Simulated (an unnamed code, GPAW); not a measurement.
**Screening of a field by 2H-TiBr2 bilayer, 3R (AB)**

Aim: the dipole that a field along the normal induces in 2H-TiBr2 bilayer, 3R (AB).

Program: GPAW 26.7.0 and the unnamed code. Level of theory: unnamed-code plane waves; layer without images along its normal, relaxation of atoms and in-plane cell, with D3(BJ) dispersion, in the first sound run; inputs show where later runs differ. Results are calculated unless marked as measured.

**1. The structure**

The cell holds 6 atoms: 4 Br and 2 Ti. Cell: a = 3.614 Å, b = 3.614 Å, c = 28.303 Å, α = 90.0°, β = 90.0°, γ = 120.0°. Regions: layer 1: 2H-TiBr2, 3 atoms (2 Br and 1 Ti); layer 2: 2H-TiBr2, 3 atoms (2 Br and 1 Ti). Vacuum lies along c.

**2. Relaxing the atoms**

The atoms are relaxed first, since the surface dipole, and with it the work function, follows the positions of the outer layers.

Contents of input.yaml:

```yaml
crystal:
  lattice:
    - [3.61416, 0.0, 0.0]
    - [-1.80708, 3.1299543733, 0.0]
    - [0.0, 0.0, 28.3032940707]
  atoms:
    - { symbol: Br, position: [0.3333333333, 0.6666666667, 0.3179841886] }
    - { symbol: Ti, position: [0.0, 0.0, 0.3807268331] }
    - { symbol: Br, position: [0.3333333333, 0.6666666667, 0.4434694776] }
    - { symbol: Br, position: [0.6666666667, 0.3333333333, 0.5565305224] }
    - { symbol: Ti, position: [0.3333333333, 0.6666666667, 0.6192731669] }
    - { symbol: Br, position: [0.6666666667, 0.3333333333, 0.6820158114] }
  periodic: [true, true, false]
kpoints:
  mp_grid: { grid: [9, 9, 1] }
hamiltonian:
  xc: pbe
  dispersion: d3bj
scf:
  occupations: { method: fermi_dirac, width: 0.05 }
relax:
  f_tol: 0.01
  max_steps: 90
  cell: {}
```

Started as:

```sh
> dft run input.yaml --threads 4 --pin off --max-ram 8192MiB --backend cpu --events-out ev --progress --plain --runs-dir out
```

Numbers of over 12 decimals in the logs are rounded to 6 here.

The program printed:

```text
Warning: crystal.periodic: the lattice vector that does not repeat stood 0.000° off the slab's normal, 28.303 Å along it as the deck builds it. The run solves the slab on a vector along the normal, 44.407 Å long, with every atom where it was (on the deck's vector they left 18.00 Å outside them, and the widest stretch free of ions among them is 3.20 Å). A fractional position that the run reports is one of the run's ce [...]
crystal.periodic: the lattice vector that does not repeat stood 0.000° off the slab's normal, 28.303 Å along it as the deck builds it. The run solves the slab on a vector along the normal, 44.407 Å long, with every atom where it was (on the deck's vector they left 18.00 Å outside them, and the widest stretch free of ions among them is 3.20 Å). A fractional position that the run reports is one of the run's cell, which [...]
Engine: dft, x86_64-unknown-linux-gnu
Pseudopotentials: kind: paw
Pseudopotential: Br, paw, valence charge 7, recommended cutoff 420 eV (normal), Br.paw
Pseudopotential: Ti, paw, valence charge 12, recommended cutoff 420 eV (normal), Ti.paw
Functional definition: PBE
  parameter kappa = 0.804
  parameter beta = 0.066725
  exchange = pbe_x(kappa = kappa, mu = beta*pi^2/3)
  correlation = pbe_c(beta = beta)
Crystal: 6 atoms, lattice volume = 502.334 Å³
Basis set: ecut = 420 eV, 9689 PW (Γ), exchange–correlation on 50×50×600 points (8 copies of the dense FFT grid, shifted against one another)
Bands: 32, of which v1, the nominal top of the filled ones, is band 26 counted from 1 (25 counted from 0)
Symmetry: 6 space group operations
Space group: P3m1 (ITA 156), of the structure as read, at distance tolerance 7.9e-5 Å
k-points: 12 of 81 (time reversal used)
Non-local potential: Br, projectors of the file, l = 0: 2, l = 1: 2, l = 2: 2
Non-local potential: Ti, projectors of the file, l = 0: 3, l = 1: 2, l = 2: 3, l = 3: 1
PAW form: soft (Blöchl's): semilocal exchange-correlation on the pseudo side does not see the compensation charge
PAW one-centre angular grid: Br, 110 points (default); XC on 64 Gauss nodes
PAW one-centre angular grid: Ti, 590 points (default); XC on 64 Gauss nodes
Initial density: superposition of atomic densities (neutral atoms: chi_scale 0, normalization atom), corrected by the library's trained network
Initial wavefunctions: pseudopotential atomic-orbital guess
Functional: x = pbe(κ = 0.804, μ = 0.219515), c = pbe(β = 0.066725)
SCF iter   1: F=—  HF=-16140.069434 eV  |F-HF|=—  |Δ(HF+E_count)|=         —  Δρ=2.19e-3  dr2=1.69e-2  ethr=1.77e-3  ⟨swp⟩=12.4  Hψ=2398  notcnv=0
preconditioner: auto → Resta (q_TF=auto, 1.870 Å⁻¹)  ε∞=2.7  [insulator: Δε(μ)=0.575 eV  Ē_g=7.701 eV  σ=0.050 eV  W_gap=0.99  n_scr=26 (ndim 8)  ℏωp=9.9 eV  f_vac=0.684  D(μ)=0.02/eV (n_scr^D=0)  ε∞_Penn≈2.7  vacuum switching on, ρ_ref=4.3e-3 e/Å³]
SCF iter   2: F=—  HF=-16140.073689 eV  |F-HF|=—  |Δ(HF+E_count)|=   4.26e-3  Δρ=1.09e-3  dr2=3.69e-3  ethr=3.25e-5  ⟨swp⟩=3.3  Hψ=1031  notcnv=0
SCF iter   3: F=—  HF=-16140.076884 eV  |F-HF|=—  |Δ(HF+E_count)|=   3.20e-3  Δρ=7.49e-4  dr2=4.70e-3  ethr=7.10e-6  ⟨swp⟩=3.6  Hψ=874  notcnv=0  defer=2
SCF iter   4: F=—  HF=-16140.076459 eV  |F-HF|=—  |Δ(HF+E_count)|=   4.25e-4  Δρ=1.97e-4  dr2=1.06e-4  ethr=7.10e-6  ⟨swp⟩=2.8  Hψ=718  notcnv=0
SCF iter   5: F=—  HF=-16140.076637 eV  |F-HF|=—  |Δ(HF+E_count)|=   1.78e-4  Δρ=6.24e-5  dr2=2.48e-5  ethr=2.03e-7  ⟨swp⟩=3.0  Hψ=804  notcnv=0
SCF iter   6: F=—  HF=-16140.076601 eV  |F-HF|=—  |Δ(HF+E_count)|=   3.52e-5  Δρ=2.88e-5  dr2=6.12e-6  ethr=4.77e-8  ⟨swp⟩=3.1  Hψ=720  notcnv=0
SCF iter   7: F=—  HF=-16140.076604 eV  |F-HF|=—  |Δ(HF+E_count)|=   2.19e-6  Δρ=9.91e-6  dr2=7.17e-7  ethr=1.18e-8  ⟨swp⟩=2.8  Hψ=708  notcnv=0
SCF iter   8: F=-16140.076604 eV  HF=-16140.076604 eV  |F-HF|=1.41e-8  |Δ(HF+E_count)|=   6.60e-7  Δρ=3.32e-6  dr2=8.65e-8  ethr=1.92e-10  ⟨swp⟩=5.0  Hψ=2101  notcnv=0
SCF 1 converged in 8 iterations: F = -16140.076604 eV  dr2 = 8.65e-8
  greatest PAW one-centre occupation: 0.999 electrons in one spin orbital (limit 2), on the Ti atom at site 4 (counted from 0), in its partial waves of l = 0
relax step   1: F+E_penalty+E_count = -16140.07660434 eV  Δ(F+E_penalty+E_count) = +0.000e0 eV  max|allowed force component| = 1.006e0 eV/Å  Δτ_max = 0.0000 Å  P = -10.268 N/m  Ω = 502.334 Å³  fix = [c, alpha, beta]  reactions: c -0.000 N/m  (8 SCF iters, dr2 threshold 1.00e-7 eV, accepted)
Crystal: 6 atoms, lattice volume = 457.468 Å³
Basis set: ecut = 420 eV, 8873 PW (Γ), exchange–correlation on 50×50×600 points (8 copies of the dense FFT grid, shifted against one another)
Initial density: handed on by an earlier stage of this run
Initial wavefunctions: those handed on with the density
iter 1 solved again at ethr=3.06e-3 eV; its pass at ethr=3.10e-3 eV (dr2=1.59e0 eV) is discarded
SCF iter   1: F=—  HF=-16140.738141 eV  |F-HF|=—  |Δ(HF+E_count)|=         —  Δρ=1.05e-2  dr2=1.59e0  ethr=3.06e-3  ⟨swp⟩=1.1  Hψ=3278  notcnv=0
preconditioner: auto → Resta (q_TF=auto, 1.899 Å⁻¹)  ε∞=2.6  [insulator: Δε(μ)=0.702 eV  Ē_g=8.248 eV  σ=0.050 eV  W_gap=1.00  n_scr=26 (ndim 8)  ℏωp=10.4 eV  f_vac=0.693  D(μ)=0.00/eV (n_scr^D=0)  ε∞_Penn≈2.6  vacuum switching on, ρ_ref=4.9e-3 e/Å³]
SCF iter   2: F=—  HF=-16140.597457 eV  |F-HF|=—  |Δ(HF+E_count)|=   1.41e-1  Δρ=9.33e-3  dr2=6.15e-1  ethr=3.06e-3  ⟨swp⟩=3.8  Hψ=808  notcnv=0
SCF iter   3: F=—  HF=-16140.472849 eV  |F-HF|=—  |Δ(HF+E_count)|=   1.25e-1  Δρ=2.10e-3  dr2=1.89e-2  ethr=1.18e-3  ⟨swp⟩=3.7  Hψ=745  notcnv=0
SCF iter   4: F=—  HF=-16140.471195 eV  |F-HF|=—  |Δ(HF+E_count)|=   1.65e-3  Δρ=9.96e-4  dr2=6.91e-3  ethr=3.64e-5  ⟨swp⟩=3.7  Hψ=920  notcnv=0  defer=1
SCF iter   5: F=—  HF=-16140.470359 eV  |F-HF|=—  |Δ(HF+E_count)|=   8.36e-4  Δρ=4.29e-4  dr2=1.17e-3  ethr=1.33e-5  ⟨swp⟩=3.9  Hψ=993  notcnv=0
SCF iter   6: F=—  HF=-16140.470173 eV  |F-HF|=—  |Δ(HF+E_count)|=   1.86e-4  Δρ=1.20e-4  dr2=1.36e-4  ethr=2.25e-6  ⟨swp⟩=2.9  Hψ=716  notcnv=0
SCF iter   7: F=—  HF=-16140.470138 eV  |F-HF|=—  |Δ(HF+E_count)|=   3.51e-5  Δρ=4.01e-5  dr2=8.21e-6  ethr=2.62e-7  ⟨swp⟩=2.8  Hψ=737  notcnv=0  defer=2
SCF iter   8: F=—  HF=-16140.470138 eV  |F-HF|=—  |Δ(HF+E_count)|=   5.82e-7  Δρ=1.40e-5  dr2=1.76e-6  ethr=1.58e-8  ⟨swp⟩=3.0  Hψ=806  notcnv=0
SCF iter   9: F=—  HF=-16140.470139 eV  |F-HF|=—  |Δ(HF+E_count)|=   2.13e-7  Δρ=1.02e-5  dr2=6.01e-7  ethr=1.15e-9  ⟨swp⟩=6.9  Hψ=1722  notcnv=0
SCF iter  10: F=-16140.470139 eV  HF=-16140.470139 eV  |F-HF|=1.10e-8  |Δ(HF+E_count)|=   4.64e-8  Δρ=2.06e-6  dr2=1.98e-8  ethr=1.15e-9  ⟨swp⟩=5.1  Hψ=1355  notcnv=0
[...]
SCF iter   4: F=—  HF=-16140.679864 eV  |F-HF|=—  |Δ(HF+E_count)|=   5.19e-4  Δρ=3.60e-4  dr2=9.97e-4  ethr=1.60e-5  ⟨swp⟩=2.8  Hψ=795  notcnv=0
SCF iter   5: F=—  HF=-16140.679726 eV  |F-HF|=—  |Δ(HF+E_count)|=   1.38e-4  Δρ=1.69e-4  dr2=1.32e-4  ethr=1.92e-6  ⟨swp⟩=3.1  Hψ=659  notcnv=0
SCF iter   6: F=—  HF=-16140.679717 eV  |F-HF|=—  |Δ(HF+E_count)|=   9.74e-6  Δρ=6.35e-5  dr2=2.97e-5  ethr=2.53e-7  ⟨swp⟩=2.7  Hψ=762  notcnv=0
SCF iter   7: F=—  HF=-16140.679718 eV  |F-HF|=—  |Δ(HF+E_count)|=   9.41e-7  Δρ=2.99e-5  dr2=7.49e-6  ethr=5.72e-8  ⟨swp⟩=2.8  Hψ=612  notcnv=0
SCF iter   8: F=—  HF=-16140.679718 eV  |F-HF|=—  |Δ(HF+E_count)|=   2.95e-8  Δρ=1.60e-5  dr2=1.81e-6  ethr=1.44e-8  ⟨swp⟩=3.1  Hψ=712  notcnv=0
SCF iter   9: F=-16140.679718 eV  HF=-16140.679718 eV  |F-HF|=4.26e-8  |Δ(HF+E_count)|=   7.27e-8  Δρ=4.82e-6  dr2=7.58e-8  ethr=1.15e-9  ⟨swp⟩=6.7  Hψ=1673  notcnv=0
SCF 3 converged in 9 iterations: F = -16140.679718 eV  dr2 = 7.58e-8
relax step   3: F+E_penalty+E_count = -16140.67971766 eV  Δ(F+E_penalty+E_count) = -2.096e-1 eV  max|allowed force component| = 2.464e-1 eV/Å  Δτ_max = 0.1913 Å  P = +0.284 N/m  Ω = 445.131 Å³  energy of the carried Pulay correction = +1.425e-3 eV  fix = [c, alpha, beta]  reactions: c +0.000 N/m  (9 SCF iters, dr2 threshold 6.00e-7 eV, accepted)
[...]
relax step   4: F+E_penalty+E_count = -16140.69153291 eV  Δ(F+E_penalty+E_count) = -1.182e-2 eV  max|allowed force component| = 7.353e-2 eV/Å  Δτ_max = 0.0724 Å  P = +0.092 N/m  Ω = 449.689 Å³  energy of the carried Pulay correction = +1.306e-3 eV  fix = [c, alpha, beta]  reactions: c +0.000 N/m  (7 SCF iters, dr2 threshold 6.00e-7 eV, accepted)
[...]
relax step   5: F+E_penalty+E_count = -16140.69398425 eV  Δ(F+E_penalty+E_count) = -2.451e-3 eV  max|allowed force component| = 6.027e-3 eV/Å  Δτ_max = 0.0428 Å  P = +0.019 N/m  Ω = 449.524 Å³  energy of the carried Pulay correction = +1.310e-3 eV  fix = [c, alpha, beta]  reactions: c +0.000 N/m  (7 SCF iters, dr2 threshold 3.38e-7 eV, accepted)
[...]
relax step   6: F+E_penalty+E_count = -16140.69410137 eV  Δ(F+E_penalty+E_count) = -1.171e-4 eV  max|allowed force component| = 9.936e-3 eV/Å  Δτ_max = 0.0224 Å  P = +0.028 N/m  Ω = 449.681 Å³  energy of the carried Pulay correction = +1.306e-3 eV  fix = [c, alpha, beta]  reactions: c +0.000 N/m  (12 SCF iters, accepted)
[...]
relax step   7: F+E_penalty+E_count = -16140.69223819 eV  Δ(F+E_penalty+E_count) = +1.863e-3 eV  max|allowed force component| = 1.007e-2 eV/Å  Δτ_max = 0.0000 Å  P = +0.040 N/m  Ω = 449.681 Å³  fix = [c, alpha, beta]  reactions: c +0.000 N/m  stress off target by 3.96e-2 N/m on what of the cell is left free  SCF on the basis re-selected at this cell (its energy is not comparable with the rows above)  (8 SCF iters)
[...]
relax step   8: F+E_penalty+E_count = -16140.69227818 eV  Δ(F+E_penalty+E_count) = -3.999e-5 eV  max|allowed force component| = 3.155e-3 eV/Å  Δτ_max = 0.0081 Å  P = +0.002 N/m  Ω = 449.681 Å³  fix = [c, alpha, beta]  reactions: c +0.000 N/m  (7 SCF iters, dr2 threshold 6.34e-9 eV, accepted)
iter 1 solved again at ethr=1.91e-7 eV; its pass at ethr=3.10e-3 eV (dr2=9.93e-5 eV) is discarded
SCF iter   1: F=—  HF=-16140.692413 eV  |F-HF|=—  |Δ(HF+E_count)|=         —  Δρ=1.09e-6  dr2=3.54e-9  ethr=1.91e-7  ⟨swp⟩=7.0  Hψ=4543  notcnv=0
eigensolver tolerance schedule: the retry pair's looser diagonalisation over-reported the residual by 28042.43 of it (diagonalisation noise at an unbounded share of the residual, at the tolerance the schedule requests for it); recorded, not acted on — ethr = c·dr2/N_el stays at c = 1.0e-1
preconditioner: auto → Resta (q_TF=auto, 1.904 Å⁻¹)  ε∞=2.6  [insulator: Δε(μ)=0.712 eV  Ē_g=8.410 eV  σ=0.050 eV  W_gap=1.00  n_scr=26 (ndim 8)  ℏωp=10.5 eV  f_vac=0.691  D(μ)=0.00/eV (n_scr^D=0)  ε∞_Penn≈2.6  vacuum switching on, ρ_ref=5.1e-3 e/Å³]
SCF iter   2: F=—  HF=-16140.692278 eV  |F-HF|=—  |Δ(HF+E_count)|=   1.35e-4  Δρ=6.62e-7  dr2=2.22e-9  ethr=6.81e-12  ⟨swp⟩=6.8  Hψ=1761  notcnv=0
SCF iter   3: F=—  HF=-16140.692278 eV  |F-HF|=—  |Δ(HF+E_count)|=  7.28e-11  Δρ=4.13e-7  dr2=5.20e-10  ethr=4.26e-12  ⟨swp⟩=2.1  Hψ=482  notcnv=0
SCF iter   4: F=—  HF=-16140.692278 eV  |F-HF|=—  |Δ(HF+E_count)|=  4.15e-10  Δρ=1.98e-7  dr2=2.14e-10  ethr=1.00e-12  ⟨swp⟩=3.7  Hψ=850  notcnv=0
SCF iter   5: F=—  HF=-16140.692278 eV  |F-HF|=—  |Δ(HF+E_count)|=  3.31e-10  Δρ=5.97e-8  dr2=1.62e-11  ethr=1.00e-12  ⟨swp⟩=2.0  Hψ=541  notcnv=0
SCF iter   6: F=-16140.692278 eV  HF=-16140.692278 eV  |F-HF|=3.27e-11  |Δ(HF+E_count)|=  7.28e-11  Δρ=5.88e-8  dr2=1.12e-11  ethr=1.00e-12  ⟨swp⟩=9.2  Hψ=2321  notcnv=0
SCF 9 converged in 6 iterations: F = -16140.692278 eV  dr2 = 1.12e-11
relax step   9: F+E_penalty+E_count = -16140.69227818 eV  Δ(F+E_penalty+E_count) = -8.004e-10 eV  max|allowed force component| = 3.150e-3 eV/Å  Δτ_max = 0.0000 Å  P = +0.002 N/m  Ω = 449.681 Å³  fix = [c, alpha, beta]  reactions: c +0.000 N/m  stress off target by 2.31e-3 N/m on what of the cell is left free  SCF on the basis re-selected at this cell (its energy is not comparable with the rows above)  (6 SCF iters)
basis re-selected at this cell: Δ(F+E_penalty+E_count) = -8.004e-10 eV, ΔP = +0.000 N/m vs the last step (what re-selecting the basis moved, of the pressure what is left beyond the Pulay correction that the steps carried, after the strain that the cell walked since its last selection, with what the two solves' SCF thresholds leave and, on support functions, any second-order correction that the steps lacked; it is no  [...]
SCF converged after 6 iterations
Free energy (F): -16140.692278 eV
Harris-Foulkes:  -16140.692278 eV  (|F-HF|=3.27e-11)
Internal energy: -16140.692172 eV  (E = F + TS)
E sigma→0 (E₀):  -16140.692225 eV
Entropy (-TS):   -0.000106 eV (-0.018 meV/atom)
Fermi energy:    -3.502719 eV
--- Per-component energies (eV) ---
  E_band       = -1090.703575
  E_kinetic    = 1082.797143
  E_local      = -172499.793886  (includes V_loc(G=0)·N_el)
  E_nonlocal   = 300.716942
  E_hartree    = 85537.907455
  E_xc         = -1254.497681
  E_vxc        = -660.652129  (∫ρ·V_xc dr)
  E_paw        = -11083.154464  (= ΣΔE_a)
  E_vpaw       = -389.587174  (= ΣTr[D̂ρ^β])
  E_aug_tail   = 0.000208  (compensation charges beyond the density's cutoff)
  E_ewald      = 81777.261975
  E_disp       = -1.929865  (pairwise vdW)
  E_smearing   = -0.000106  (= −TS)
  E_closure    = -0.000000  (closes the sum)
  Σ components = -16140.692278   (vs F -16140.692278, Δ=0.00e0)
--- Forces (eV/Å), atoms counted from 1 ---
  atom   1  Br     0.00000000     0.00000000     0.00230233
  atom   2  Ti    -0.00000000     0.00000000     0.00086905
  atom   3  Br    -0.00000000     0.00000000    -0.00313182
  atom   4  Br    -0.00000000    -0.00000000     0.00315042
  atom   5  Ti    -0.00000000     0.00000000    -0.00083406
  atom   6  Br    -0.00000000     0.00000000    -0.00235546
  max |Σ_I F_I| component: 4.59e-7 eV/Å
--- 2D stress c σ (N/m, compression-positive) ---
        0.002307       0.000000      -0.000000
        0.000000       0.002307       0.000000
       -0.000000       0.000000       0.000000
  P = ½ c Tr σ = 0.0023 N/m
--- Relaxed structure (7 steps of the walk, 7 accepted, 2 SCFs on fresh bases) ---
  F+E_penalty+E_count = -16140.69227818 eV   max|allowed force component| = 3.150e-3 eV/Å   (the final SCF, on the basis selected at the relaxed cell)
  cell:  # Å, volume = 449.6805 Å³
    - [3.419503, 0, 0]
    - [-1.709752, 2.961377, 0]
    - [0, 0, 44.406588]
  atoms:
    - { symbol: Br, position: [0.333333, 0.666667, 0.206217] }
    - { symbol: Ti, position: [1.894926356386608e-17, -4.2284246871806777e-17, 0.244360] }
    - { symbol: Br, position: [0.333333, 0.666667, 0.282381] }
    - { symbol: Br, position: [0.666667, 0.333333, 0.354984] }
    - { symbol: Ti, position: [0.333333, 0.666667, 0.393007] }
    - { symbol: Br, position: [0.666667, 0.333333, 0.431152] }
```

Elapsed: 28 s, on 4 threads of AMD EPYC 9R14 (Zen 4), shared host; peak memory 0.89 GiB; 1.7 min of CPU time.

This run has no spin polarisation, although Ti can carry a moment.

Relaxation path:

```csv
step,energy less that of the first step (eV),largest force component (eV/Å),volume (Å³)
1,0.0000,1.0065,502.33
2,-0.3935,1.1742,457.47
3,-0.6031,0.2464,445.13
4,-0.6149,0.0735,449.69
5,-0.6174,0.0060,449.52
6,-0.6175,0.0099,449.68
7*,-0.6156,0.0101,449.68
8,-0.6157,0.0032,449.68
9*,-0.6157,0.0032,449.68
```

Relaxation steps marked * repeat the geometry before them on a plane-wave basis chosen anew for their cell, so energy and pressure can jump there.

The run keeps the 6 symmetry operations that it works with, so distortions that break them were not tested.

```csv
cell as run,before,after,change
a (Å),3.614,3.420,-5.4 %
b (Å),3.614,3.420,-5.4 %
```

The atoms that moved most (Å, along periodic axes as changes of fractional coordinates times the final cell, across vacuum about the mean position):

```csv
atom,dx,dy,dz,length
Br1,0.000,0.000,0.157,0.157
Br6,0.000,0.000,-0.157,0.157
Ti5,0.000,0.000,-0.075,0.075
Ti2,0.000,0.000,0.075,0.075
Br3,0.000,0.000,-0.012,0.012
Br4,0.000,0.000,0.012,0.012
```

The relaxed structure:

```xyz
6
Lattice="3.4195 0.0000 0.0000 -1.7098 2.9614 0.0000 0.0000 0.0000 44.4066" Properties=species:S:1:pos:R:3
Br    0.0000    1.9743    9.1574
Ti    0.0000    0.0000   10.8512
Br    0.0000    1.9743   12.5396
Br    1.7098    0.9871   15.7636
Ti    0.0000    1.9743   17.4521
Br    1.7098    0.9871   19.1460
```

This step gave:

| Property | Result |
| --- | --- |
| free energy | -16140.6923 eV |
| gap by band count | 0.7116 eV |
| symmetry operations | 6 |

The relaxation lowered the energy of the cell by 0.616 eV.

(Continued in part 2 of 3.)

[Logs are printed without paths, hosts, clocks, repeated set-up lines and the standing remarks that a program may print on its own settings, such as how far it seeks lower states.]

[Hosts, paths, dates, database ids (printed as entryN), source tags and the programs' standing remarks are cut or masked in the printed files.]
